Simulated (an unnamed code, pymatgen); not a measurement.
# Powder pattern of LiZnF3

Space group Pm-3m (no. 221), a = 3.9640 Å.

```csv
site,atom,x,y,z
1a,Zn,0,0,0
3d,F,1/2,0,0
1b,Li,1/2,1/2,1/2
```

The structure is made up (other elements in a known structure type) and was relaxed with DFT (r2SCAN) in that symmetry; it need not be stable.

Q: Which lines appear with Cu Kα (mean) X-rays, λ = 1.54184 Å between 0° and 80°, and how strong are they (all lines; no thermal factor)?

```tsv
2θ (°)	d (Å)	I	hkl
22.429	3.9640	100.0	100
31.928	2.8030	34.4	110
39.370	2.2886	0.3	111
45.779	1.9820	33.8	200
51.554	1.7728	37.9	210
56.898	1.6183	13.9	211
66.743	1.4015	18.4	220
71.385	1.3213	15.9	221, 300
75.903	1.2535	5.9	310
```

The strongest lines are 100 at 22.43°, 210 at 51.55° and 110 at 31.93°. Calculated with pymatgen: kinematic powder X-ray diffraction, neutral independent atoms without anomalous dispersion, Lorentz-polarisation factor of an unpolarised beam without monochromator.

Intensity goes as |F|² × multiplicity × Lorentz-polarisation factor, with F = Σ f exp(−B s²) × Σ exp 2πi(hx + ky + lz) over the elements, s = sin θ/λ (f in electrons):

| hkl | s (Å⁻¹) | Zn: f·T × phase sum | F: f·T × phase sum | Li: f·T × phase sum | abs F | m | LP | I |
| --- | --- | --- | --- | --- | --- | --- | --- | --- |
| 100 | 0.126 | 27.00 × (1.00) | 7.93 × (1.00) | 2.03 × (-1.00) | 32.9 | 6 | 50.0 | 100.0 |
| 220 | 0.357 | 18.78 × (1.00) | 4.26 × (3.00) | 1.40 × (1.00) | 33.0 | 12 | 4.6 | 18.4 |
| 110 | 0.178 | 25.09 × (1.00) | 7.07 × (-1.00) | 1.80 × (1.00) | 19.8 | 12 | 23.7 | 34.4 |

For 100, |F| is 62 % of what all atoms in phase would give; for 110 it is 41 %.

Give the powder pattern for neutrons of λ = 1.622 Å, 2θ from 10° to 120° (lines of intensity 0.5 or more; no thermal factor).

```tsv
2θ (°)	d (Å)	I	hkl
23.611	3.9640	100.0	100
33.636	2.8030	2.0	110
41.508	2.2886	23.4	111
48.306	1.9820	65.9	200
54.449	1.7728	88.1	210
60.151	1.6183	1.5	211
70.714	1.4015	73.7	220
75.725	1.3213	68.9	221, 300
80.627	1.2535	1.0	310
85.460	1.1952	24.4	311
90.261	1.1443	37.9	222
95.064	1.0994	44.6	320
99.904	1.0594	1.7	321
109.841	0.9910	26.1	400
115.032	0.9614	85.8	410, 322
```

The strongest lines are 100 at 23.61°, 210 at 54.45° and 410+322 at 115.03°. Calculated with pymatgen: kinematic powder neutron diffraction, constant wavelength, bound coherent scattering lengths of natural elements, Lorentz factor 1/(sin² θ cos θ), nuclear scattering alone.

Scattering powers: Zn Z = 30, b = 5.68 fm, F Z = 9, b = 5.654 fm and Li Z = 3, b = -1.9 fm. Li scatters neutrons with a negative length.

Wall times of the underlying runs (LiZnF3), all on 4 threads of AMD EPYC 7R13 (Zen 3), shared host:

| program | run | level | atoms | k-mesh | cutoff | wall time |
| --- | --- | --- | --- | --- | --- | --- |
| pymatgen | X-ray powder pattern | – | – | – | – | 2.7 s |
| pymatgen | neutron powder pattern | – | – | – | – | 1.2 s |
| unnamed code | cell relaxation | r2SCAN | 5 | 7×7×7 | 500 eV | 11 s |

[Logs are printed without paths, hosts, clocks, repeated set-up lines and the standing remarks that a program may print on its own settings, such as how far it seeks lower states.]

[A formula made up here can match a known compound.]
